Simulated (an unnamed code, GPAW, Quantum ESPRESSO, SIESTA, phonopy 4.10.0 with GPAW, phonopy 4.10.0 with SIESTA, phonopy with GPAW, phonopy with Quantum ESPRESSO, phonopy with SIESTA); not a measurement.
# BeTl (Pm-3m): frozen phonons in the unit cell, part 2 of 3

Aim: the zone-centre modes of BeTl (Pm-3m) from the forces on displaced atoms, in more than one program.

Quantum ESPRESSO 7.5; DFT LDA, scalar-relativistic, plane waves, JTH PAW pseudopotentials (first level; the others are named where they enter).

So far, highest optical zone-centre mode (no LO-TO term) (cm⁻¹): step 5 (from forces to phonons, Quantum ESPRESSO LDA (own cell)) 168.

The structure was built from a prototype and need not be the compound's stable phase.

## 8. From forces to phonons, GPAW LDA (own cell)

Level of this step: DFT LDA, scalar-relativistic, plane waves, GPAW PAW setups (phonopy 4.10.0 with GPAW).

Input file phonons.py:

```python
import numpy as np
import phonopy

ph = phonopy.load('phonopy_disp.yaml', produce_fc=False, is_nac=False)
f = np.load('forces.npy')
ph.forces = f - f.mean(axis=1, keepdims=True)
ph.produce_force_constants()
ph.symmetrize_force_constants()
ph.run_qpoints([[0, 0, 0]])
print('THz', np.round(ph.qpoints.frequencies[0], 3))
ph.set_irreps([0, 0, 0], degeneracy_tolerance=0.05)
ph.show_irreps()
```

Launch:

```
python phonons.py
```

The log of the run:

```text
THz [-0.     0.     0.     4.984  4.984  4.984]

-------------------------------
  Irreducible representations
-------------------------------
q-point: [0. 0. 0.]
Point group: m-3m
Point group at q-point: m-3m

Original rotation matrices:

     1         2         3         4         5         6
 --------  --------  --------  --------  --------  --------
  1  0  0  -1  0  0   0 -1  0   0  1  0  -1  0  0   1  0  0
  0  1  0   0 -1  0   1  0  0  -1  0  0   0 -1  0   0  1  0
  0  0  1   0  0 -1   0  0  1   0  0 -1   0  0  1   0  0 -1

     7         8         9        10        11        12
 --------  --------  --------  --------  --------  --------
  0  1  0   0 -1  0   1  0  0  -1  0  0   0 -1  0   0  1  0
 -1  0  0   1  0  0   0 -1  0   0  1  0  -1  0  0   1  0  0
  0  0  1   0  0 -1   0  0 -1   0  0  1   0  0 -1   0  0  1

    13        14        15        16        17        18
 --------  --------  --------  --------  --------  --------
 -1  0  0   1  0  0   0  1  0   0 -1  0   0  0  1   0  0 -1
  0  1  0   0 -1  0   1  0  0  -1  0  0   1  0  0  -1  0  0
  0  0 -1   0  0  1   0  0 -1   0  0  1   0  1  0   0 -1  0

    19        20        21        22        23        24
 --------  --------  --------  --------  --------  --------
  0  0  1   0  0 -1   0  0  1   0  0 -1   0  0  1   0  0 -1
  0 -1  0   0  1  0  -1  0  0   1  0  0   0  1  0   0 -1  0
  1  0  0  -1  0  0   0 -1  0   0  1  0  -1  0  0   1  0  0

    25        26        27        28        29        30
 --------  --------  --------  --------  --------  --------
  0  0 -1   0  0  1   0  0 -1   0  0  1   0  0 -1   0  0  1
  1  0  0  -1  0  0   0 -1  0   0  1  0  -1  0  0   1  0  0
  0 -1  0   0  1  0  -1  0  0   1  0  0   0  1  0   0 -1  0

    31        32        33        34        35        36
 --------  --------  --------  --------  --------  --------
  0  0 -1   0  0  1   0  1  0   0 -1  0   1  0  0  -1  0  0
[...]
37        38        39        40        41        42
 --------  --------  --------  --------  --------  --------
[...]
43        44        45        46        47        48
 --------  --------  --------  --------  --------  --------
[...]
Transformation matrix:

 1.000  0.000  0.000
 0.000  1.000  0.000
 0.000  0.000  1.000

Rotation matrices after transformation matrix:

     E         i        C4        S4       C4^2       sgh
 --------  --------  --------  --------  --------  --------
[...]
C4        S4       C4^2       sgh       C2        sgd
 --------  --------  --------  --------  --------  --------
[...]
C4^2       sgh       C2        sgd       C3        S6
 --------  --------  --------  --------  --------  --------
[...]
C2        sgd       C3        S6        C4        S4
 --------  --------  --------  --------  --------  --------
[...]
C3        S6        C2        sgd       C3        S6
 --------  --------  --------  --------  --------  --------
[...]
C4        S4        C3        S6        C4        S4
 --------  --------  --------  --------  --------  --------
[...]
0  1  0   0 -1  0   0  0  1   0  0 -1   0  0  1   0  0 -1
  1  0  0  -1  0  0   1  0  0  -1  0  0   0 -1  0   0  1  0

    C3        S6        C2        sgd       C3        S6
 --------  --------  --------  --------  --------  --------
  0 -1  0   0  1  0  -1  0  0   1  0  0   0 -1  0   0  1  0
  0  0  1   0  0 -1   0  0  1   0  0 -1   0  0 -1   0  0  1
 -1  0  0   1  0  0   0  1  0   0 -1  0   1  0  0  -1  0  0

    C2        sgd       C3        S6        C4        S4
 --------  --------  --------  --------  --------  --------
 -1  0  0   1  0  0   0  1  0   0 -1  0   1  0  0  -1  0  0
  0  0 -1   0  0  1   0  0 -1   0  0  1   0  0 -1   0  0  1
  0 -1  0   0  1  0  -1  0  0   1  0  0   0  1  0   0 -1  0

Character table:

  1 (  -0.000): T1u
    ( 3,   0.0) ( 3, 180.0) ( 1,   0.0) ( 1, 180.0) ( 1, 180.0) ( 1,   0.0)
    ( 1,   0.0) ( 1, 180.0) ( 1, 180.0) ( 1,   0.0) ( 1, 180.0) ( 1,   0.0)
    ( 1, 180.0) ( 1,   0.0) ( 1, 180.0) ( 1,   0.0) ( 0,   0.0) ( 0,   0.0)
    ( 1, 180.0) ( 1,   0.0) ( 0,   0.0) ( 0,   0.0) ( 1,   0.0) ( 1, 180.0)
    ( 0,   0.0) ( 0,   0.0) ( 1, 180.0) ( 1,   0.0) ( 0,   0.0) ( 0,   0.0)
    ( 1,   0.0) ( 1, 180.0) ( 0,   0.0) ( 0,   0.0) ( 1,   0.0) ( 1, 180.0)
    ( 0,   0.0) ( 0,   0.0) ( 1, 180.0) ( 1,   0.0) ( 0,   0.0) ( 0,   0.0)
    ( 1, 180.0) ( 1,   0.0) ( 0,   0.0) ( 0,   0.0) ( 1,   0.0) ( 1, 180.0)

  4 (   4.984): T1u
    ( 3,   0.0) ( 3, 180.0) ( 1,   0.0) ( 1, 180.0) ( 1, 180.0) ( 1,   0.0)
    ( 1,   0.0) ( 1, 180.0) ( 1, 180.0) ( 1,   0.0) ( 1, 180.0) ( 1,   0.0)
    ( 1, 180.0) ( 1,   0.0) ( 1, 180.0) ( 1,   0.0) ( 0,   0.0) ( 0,   0.0)
    ( 1, 180.0) ( 1,   0.0) ( 0,   0.0) ( 0,   0.0) ( 1,   0.0) ( 1, 180.0)
    ( 0,   0.0) ( 0,   0.0) ( 1, 180.0) ( 1,   0.0) ( 0,   0.0) ( 0,   0.0)
    ( 1,   0.0) ( 1, 180.0) ( 0,   0.0) ( 0,   0.0) ( 1,   0.0) ( 1, 180.0)
    ( 0,   0.0) ( 0,   0.0) ( 1, 180.0) ( 1,   0.0) ( 0,   0.0) ( 0,   0.0)
    ( 1, 180.0) ( 1,   0.0) ( 0,   0.0) ( 0,   0.0) ( 1,   0.0) ( 1, 180.0)
```

Numbers from this step:

```yaml
highest_optical_zone_centre_mode_no_lo_to_term: 166.2 cm⁻¹
lowest_optical_zone_centre_mode: 166.2 cm⁻¹
```

No LO-TO term; unit eigenvectors of the mass-weighted matrix. The modes at Γ (shares of kinetic energy by element, %):

| mode | frequency (cm⁻¹) | symmetry | Be % | Tl % |
| --- | --- | --- | --- | --- |
| 1 | 0.0 | T1u | 4 | 96 |
| 2 | 0.0 | T1u | 4 | 96 |
| 3 | 0.0 | T1u | 4 | 96 |
| 4 | 166.2 | T1u | 96 | 4 |
| 5 | 166.2 | T1u | 96 | 4 |
| 6 | 166.2 | T1u | 96 | 4 |

The highest optical mode goes from 167.8 cm⁻¹ in the first level to 166.2 cm⁻¹, in a cell 0.4 % smaller.

## 9. Side by side: Quantum ESPRESSO LDA JTH PAW 50 (own cell) and GPAW LDA 650 (own cell)

Modes are matched by rank at each shared wavevector, so modes of unlike symmetry can be paired where their order differs.

Numbers from this step:

```
root-mean-square difference : 1.62 cm⁻¹
largest difference          : 1.62 cm⁻¹
```

Mode numbers are those of the first run; the acoustic modes at Γ are left out. Frequencies side by side, by row:

| q (reciprocal lattice) | mode | Quantum ESPRESSO LDA JTH PAW 50 (own cell) (cm⁻¹) | GPAW LDA 650 (own cell) (cm⁻¹) |
| --- | --- | --- | --- |
| 0 0 0 | 4 | 167.8 | 166.2 |
| 0 0 0 | 5 | 167.8 | 166.2 |
| 0 0 0 | 6 | 167.8 | 166.2 |

The largest difference on the solved modes is 1.62 cm⁻¹, 0.97 % of the first level's highest frequency.

## 10. Relaxing the cell, SIESTA LDA SZP

A level has its own equilibrium cell, which is sought here; levels that aren't relaxed below take the first one's cell. Strictly confined atomic orbitals (SZP) keep the basis small; forces then carry an error of the basis and a ripple from the real-space grid.

This step: DFT LDA, numerical atomic orbitals (SZP), PseudoDojo norm-conserving pseudopotentials converted to PSML (SIESTA 5.4.2).

Input file relax.py:

```python
import os
import numpy as np
from ase.io import read, write
from ase.units import Rydberg
from ase.calculators.siesta import Siesta
from ase.calculators.siesta.parameters import Species
from ase.constraints import FixSymmetry
from ase.optimize import BFGS
from ase.filters import FrechetCellFilter

def calculator(label):
    return Siesta(label='siesta', directory=label, command='mpirun -n 4 siesta < PREFIX.fdf > PREFIX.out', xc='PW92', basis_set='SZP',
                  energy_shift=0.005 * Rydberg, mesh_cutoff=800 * Rydberg, spin='non-polarized', pseudo_path=os.path.abspath('pseudo'), symlink_pseudos=True,
                  species=[Species(symbol=e, basis_set='SZP', pseudopotential=e + '.psml') for e in ['Be', 'Tl']],
                  fdf_arguments={'kgrid.MonkhorstPack': ['12 0 0 0.0', '0 12 0 0.0', '0 0 12 0.0'], 'SCF.DM.Tolerance': 1e-6, 'MaxSCFIterations': 200, 'SCF.MustConverge': True,
                                 'ElectronicTemperature': '0.1 eV', 'SCF.Mixer.Weight': 0.2, 'SCF.Mixer.History': 8, 'Diag.ParallelOverK': True, 'PAO.Polarization.NonPerturbative': True,
                                 'Grid.CellSampling': ['0.5 0.5 0.0', '0.5 0.0 0.5', '0.0 0.5 0.5']})

atoms = read('POSCAR')
atoms.set_constraint(FixSymmetry(atoms, symprec=1e-3))
atoms.calc = calculator('relax')
opt = BFGS(FrechetCellFilter(atoms), trajectory='relax.traj')
if not opt.run(fmax=0.002, steps=80):
    raise RuntimeError('relaxation not converged')
print('cell', atoms.cell.cellpar().round(4), 'volume per atom', round(atoms.get_volume() / len(atoms), 4))
```

Input file POSCAR:

```
Be Tl
 1.0000000000000000
     3.2766050999999998    0.0000000000000000    0.0000000000000000
     0.0000000000000000    3.2766050999999998    0.0000000000000000
     0.0000000000000000    0.0000000000000000    3.2766050999999998
 Be  Tl 
   1   1
Direct
  0.0000000000000000  0.0000000000000000  0.0000000000000000
  0.5000000000000000  0.5000000000000000  0.5000000000000000
```

Launch:

```
python relax.py
```

The log of the run:

```text
[clock times left out]
Step          Energy          fmax
BFGS:    0    -2024.692395        0.215958
BFGS:    1    -2024.694236        0.179102
BFGS:    2    -2024.698236        0.002890
BFGS:    3    -2024.698237        0.000035
cell [ 3.2475  3.2475  3.2475 90.     90.     90.    ] volume per atom 17.1246
```

Step by step:

| step | energy less that of the first step (eV) | volume (Å³) |
| --- | --- | --- |
| 1 | 0.0000 | 35.18 |
| 2 | -0.0018 | 35.02 |
| 3 | -0.0058 | 34.24 |
| 4 | -0.0058 | 34.25 |

| conventional cell, symmetrised | before | after | change |
| --- | --- | --- | --- |
| a (Å) | 3.277 | 3.248 | -0.9 % |
| b (Å) | 3.277 | 3.248 | -0.9 % |
| c (Å) | 3.277 | 3.248 | -0.9 % |
| volume (Å³/atom) | 17.59 | 17.12 | -2.6 % |

Final coordinates:

```
Be Tl
1.0
     3.24751    0.00000    0.00000
     0.00000    3.24751    0.00000
     0.00000    0.00000    3.24751
Be Tl
1 1
Cartesian
  0.0000 0.0000 0.0000
  1.6238 1.6238 1.6238
```

Numbers from this step:

```
volume per atom : 17.12 Å³
```

Its volume is 2.6 % below that of the first level.

## 11. Forces on displaced atoms, SIESTA LDA SZP (own cell)

Input file forces.py:

```python
import os
import numpy as np
from ase.io import read, write
from ase.units import Rydberg
from ase.calculators.siesta import Siesta
from ase.calculators.siesta.parameters import Species
from glob import glob

def calculator(label):
    return Siesta(label='siesta', directory=label, command='mpirun -n 4 siesta < PREFIX.fdf > PREFIX.out', xc='PW92', basis_set='SZP',
                  energy_shift=0.005 * Rydberg, mesh_cutoff=800 * Rydberg, spin='non-polarized', pseudo_path=os.path.abspath('pseudo'), symlink_pseudos=True,
                  species=[Species(symbol=e, basis_set='SZP', pseudopotential=e + '.psml') for e in ['Be', 'Tl']],
                  fdf_arguments={'kgrid.MonkhorstPack': ['12 0 0 0.0', '0 12 0 0.0', '0 0 12 0.0'], 'SCF.DM.Tolerance': 1e-6, 'MaxSCFIterations': 200, 'SCF.MustConverge': True,
                                 'ElectronicTemperature': '0.1 eV', 'SCF.Mixer.Weight': 0.2, 'SCF.Mixer.History': 8, 'Diag.ParallelOverK': True, 'PAO.Polarization.NonPerturbative': True,
                                 'Grid.CellSampling': ['0.5 0.5 0.0', '0.5 0.0 0.5', '0.0 0.5 0.5']})

forces = []
for name in sorted(glob('POSCAR-*')):
    atoms = read(name, format='vasp')
    atoms.calc = calculator(name.replace('POSCAR', 'disp'))
    forces.append(atoms.get_forces())
    print(name, 'energy', round(atoms.get_potential_energy(), 6), 'eV  largest force', round(float(abs(forces[-1]).max()), 5), 'eV/A', flush=True)
np.save('forces.npy', np.array(forces))
```

Input file POSCAR:

```
Be Tl
 1.0000000000000000
     3.2475088000000008    0.0000000000000000    0.0000000000000000
     0.0000000000000000    3.2475088000000008    0.0000000000000000
     0.0000000000000000    0.0000000000000000    3.2475088000000008
 Be  Tl 
   1   1
Direct
  0.0000000000000000  0.0000000000000000  0.0000000000000000
  0.5000000000000000  0.5000000000000000  0.5000000000000000
```

Input file displace.py:

```python
import phonopy
from phonopy.interface.calculator import read_crystal_structure, write_supercells_with_displacements

cell, info = read_crystal_structure('POSCAR', interface_mode='vasp')
ph = phonopy.Phonopy(cell, supercell_matrix=[1, 1, 1], primitive_matrix='P')
ph.generate_displacements(distance=0.02)
write_supercells_with_displacements('vasp', ph.supercell, ph.supercells_with_displacements)
ph.save('phonopy_disp.yaml')
print(len(ph.supercells_with_displacements), 'displaced supercells of', len(ph.supercell), 'atoms')
```

Launch:

```
python displace.py
python forces.py
```

The log of the run:

```text
POSCAR-001 energy -2024.674296 eV  largest force 0.02981 eV/A
POSCAR-002 energy -2024.674297 eV  largest force 0.02964 eV/A
```

Numbers from this step:

- net force left over, by displaced cell: 1.70e-4, 2.10e-4 eV/Å

The largest force component is 0.030 eV/Å.

## 12. Force constants by phonopy, SIESTA LDA SZP (own cell)

phonons.py is that of step 8.

Launch:

```
python phonons.py
```

The log of the run:

```text
THz [-0.    -0.    -0.     6.477  6.477  6.477]

-------------------------------
  Irreducible representations
-------------------------------
q-point: [0. 0. 0.]
Point group: m-3m
Point group at q-point: m-3m

Original rotation matrices:

     1         2         3         4         5         6
 --------  --------  --------  --------  --------  --------
  1  0  0  -1  0  0   0 -1  0   0  1  0  -1  0  0   1  0  0
  0  1  0   0 -1  0   1  0  0  -1  0  0   0 -1  0   0  1  0
  0  0  1   0  0 -1   0  0  1   0  0 -1   0  0  1   0  0 -1

     7         8         9        10        11        12
 --------  --------  --------  --------  --------  --------
[...]
13        14        15        16        17        18
 --------  --------  --------  --------  --------  --------
[...]
37        38        39        40        41        42
[...]
43        44        45        46        47        48
[...]
Transformation matrix:

 1.000  0.000  0.000
 0.000  1.000  0.000
 0.000  0.000  1.000

[...]
C4        S4       C4^2       sgh       C2        sgd
[...]
C4^2       sgh       C2        sgd       C3        S6
[...]
C2        sgd       C3        S6        C4        S4
[...]
C3        S6        C2        sgd       C3        S6
[...]
C4        S4        C3        S6        C4        S4
[...]
C3        S6        C2        sgd       C3        S6
 --------  --------  --------  --------  --------  --------
[...]
C2        sgd       C3        S6        C4        S4
 --------  --------  --------  --------  --------  --------
[...]
0  0 -1   0  0  1   0  0 -1   0  0  1   0  0 -1   0  0  1
  0 -1  0   0  1  0  -1  0  0   1  0  0   0  1  0   0 -1  0

Character table:

  1 (  -0.000): T1u
    ( 3,   0.0) ( 3, 180.0) ( 1,   0.0) ( 1, 180.0) ( 1, 180.0) ( 1,   0.0)
    ( 1,   0.0) ( 1, 180.0) ( 1, 180.0) ( 1,   0.0) ( 1, 180.0) ( 1,   0.0)
    ( 1, 180.0) ( 1,   0.0) ( 1, 180.0) ( 1,   0.0) ( 0,   0.0) ( 0,   0.0)
[...]
4 (   6.477): T1u
[...]
( 0,   0.0) ( 0,   0.0) ( 1, 180.0) ( 1,   0.0) ( 0,   0.0) ( 0,   0.0)
    ( 1, 180.0) ( 1,   0.0) ( 0,   0.0) ( 0,   0.0) ( 1,   0.0) ( 1, 180.0)
```

Worked out from the results:

```
highest optical zone-centre mode (no LO-TO term) : 216.0 cm⁻¹
lowest optical zone-centre mode                  : 216.0 cm⁻¹
```

No LO-TO term; unit eigenvectors of the mass-weighted matrix. The modes at Γ (shares of kinetic energy by element, %):

| mode | frequency (cm⁻¹) | symmetry | Be % | Tl % |
| --- | --- | --- | --- | --- |
| 1 | 0.0 | T1u | 4 | 96 |
| 2 | 0.0 | T1u | 4 | 96 |
| 3 | 0.0 | T1u | 4 | 96 |
| 4 | 216.0 | T1u | 96 | 4 |
| 5 | 216.0 | T1u | 96 | 4 |
| 6 | 216.0 | T1u | 96 | 4 |

The highest optical mode goes from 168 cm⁻¹ in the first level to 216 cm⁻¹, in a cell 2.6 % smaller, far more than the cell should explain.

## 13. The two compared: Quantum ESPRESSO LDA JTH PAW 50 (own cell) and SIESTA LDA SZP (own cell)

The SIESTA run has an energy shift of 0.005 Ry.

Worked out from the results:

```
root-mean-square difference : 48.19 cm⁻¹
largest difference          : 48.19 cm⁻¹
```

Optical modes, paired by symmetry label. Frequencies side by side, by row:

| q (reciprocal lattice) | mode | Quantum ESPRESSO LDA JTH PAW 50 (own cell) (cm⁻¹) | SIESTA LDA SZP (own cell) (cm⁻¹) |
| --- | --- | --- | --- |
| 0 0 0 | 4 | 167.8 | 216 |
| 0 0 0 | 5 | 167.8 | 216 |
| 0 0 0 | 6 | 167.8 | 216 |

The largest difference on the solved modes is 48.2 cm⁻¹, 29 % of the first level's highest frequency, on a mode that goes from 168 to 216 cm⁻¹. With one functional a miss of this size is no scatter between programs: it points to the atomic-orbital basis or the pseudopotentials of the second run.

## 14. The level's own cell, SIESTA LDA TZP

A level has its own equilibrium cell, which is sought here; levels that aren't relaxed below take the first one's cell. Strictly confined atomic orbitals (TZP) keep the basis small; forces then carry an error of the basis and a ripple from the real-space grid.

This step: DFT LDA, numerical atomic orbitals (TZP), PseudoDojo norm-conserving pseudopotentials converted to PSML (SIESTA 5.4.2).

relax.py, as its differences from that of step 10:

```diff
@@ -11,5 +11,5 @@
 def calculator(label):
-    return Siesta(label='siesta', directory=label, command='mpirun -n 4 siesta < PREFIX.fdf > PREFIX.out', xc='PW92', basis_set='SZP',
-                  energy_shift=0.005 * Rydberg, mesh_cutoff=800 * Rydberg, spin='non-polarized', pseudo_path=os.path.abspath('pseudo'), symlink_pseudos=True,
-                  species=[Species(symbol=e, basis_set='SZP', pseudopotential=e + '.psml') for e in ['Be', 'Tl']],
+    return Siesta(label='siesta', directory=label, command='mpirun -n 4 siesta < PREFIX.fdf > PREFIX.out', xc='PW92', basis_set='TZP',
+                  energy_shift=0.02 * Rydberg, mesh_cutoff=800 * Rydberg, spin='non-polarized', pseudo_path=os.path.abspath('pseudo'), symlink_pseudos=True,
+                  species=[Species(symbol=e, basis_set='TZP', pseudopotential=e + '.psml') for e in ['Be', 'Tl']],
                   fdf_arguments={'kgrid.MonkhorstPack': ['12 0 0 0.0', '0 12 0 0.0', '0 0 12 0.0'], 'SCF.DM.Tolerance': 1e-6, 'MaxSCFIterations': 200, 'SCF.MustConverge': True,
```

Input file POSCAR:

```
Be Tl
 1.0000000000000000
     3.2766050999999998    0.0000000000000000    0.0000000000000000
     0.0000000000000000    3.2766050999999998    0.0000000000000000
     0.0000000000000000    0.0000000000000000    3.2766050999999998
 Be  Tl 
   1   1
Direct
  0.0000000000000000  0.0000000000000000  0.0000000000000000
  0.5000000000000000  0.5000000000000000  0.5000000000000000
```

Launch:

```
python relax.py
```

The log of the run:

```text
[clock times left out]
Step          Energy          fmax
BFGS:    0    -2023.678566        0.333423
BFGS:    1    -2023.682957        0.279084
BFGS:    2    -2023.693671        0.009963
BFGS:    3    -2023.693688        0.000150
cell [ 3.2276  3.2276  3.2276 90.     90.     90.    ] volume per atom 16.8117
```

Step by step:

| step | energy less that of the first step (eV) | volume (Å³) |
| --- | --- | --- |
| 1 | 0.0000 | 35.18 |
| 2 | -0.0044 | 34.93 |
| 3 | -0.0151 | 33.67 |
| 4 | -0.0151 | 33.62 |

| conventional cell, symmetrised | before | after | change |
| --- | --- | --- | --- |
| a (Å) | 3.277 | 3.228 | -1.5 % |
| b (Å) | 3.277 | 3.228 | -1.5 % |
| c (Å) | 3.277 | 3.228 | -1.5 % |
| volume (Å³/atom) | 17.59 | 16.81 | -4.4 % |

Final coordinates:

```
CELL_PARAMETERS angstrom
3.22761 0.00000 0.00000
0.00000 3.22761 0.00000
0.00000 0.00000 3.22761
ATOMIC_POSITIONS crystal
Be 0.00000 0.00000 0.00000
Tl 0.50000 0.50000 0.50000
```

Worked out from the results:

```
volume per atom : 16.81 Å³
```

Its volume is 4.4 % below that of the first level, more than one functional should allow: the basis or the potentials of one of the two are at fault.

(Continued in part 3 of 3.)

[Host names and launcher messages were left out of these logs when they were recorded.]

[Logs are printed without paths, hosts, clocks, repeated set-up lines and the standing remarks that a program may print on its own settings, such as how far it seeks lower states.]

[Hosts, paths, dates, database ids (printed as entryN), source tags and the programs' standing remarks are cut or masked in the printed files.]
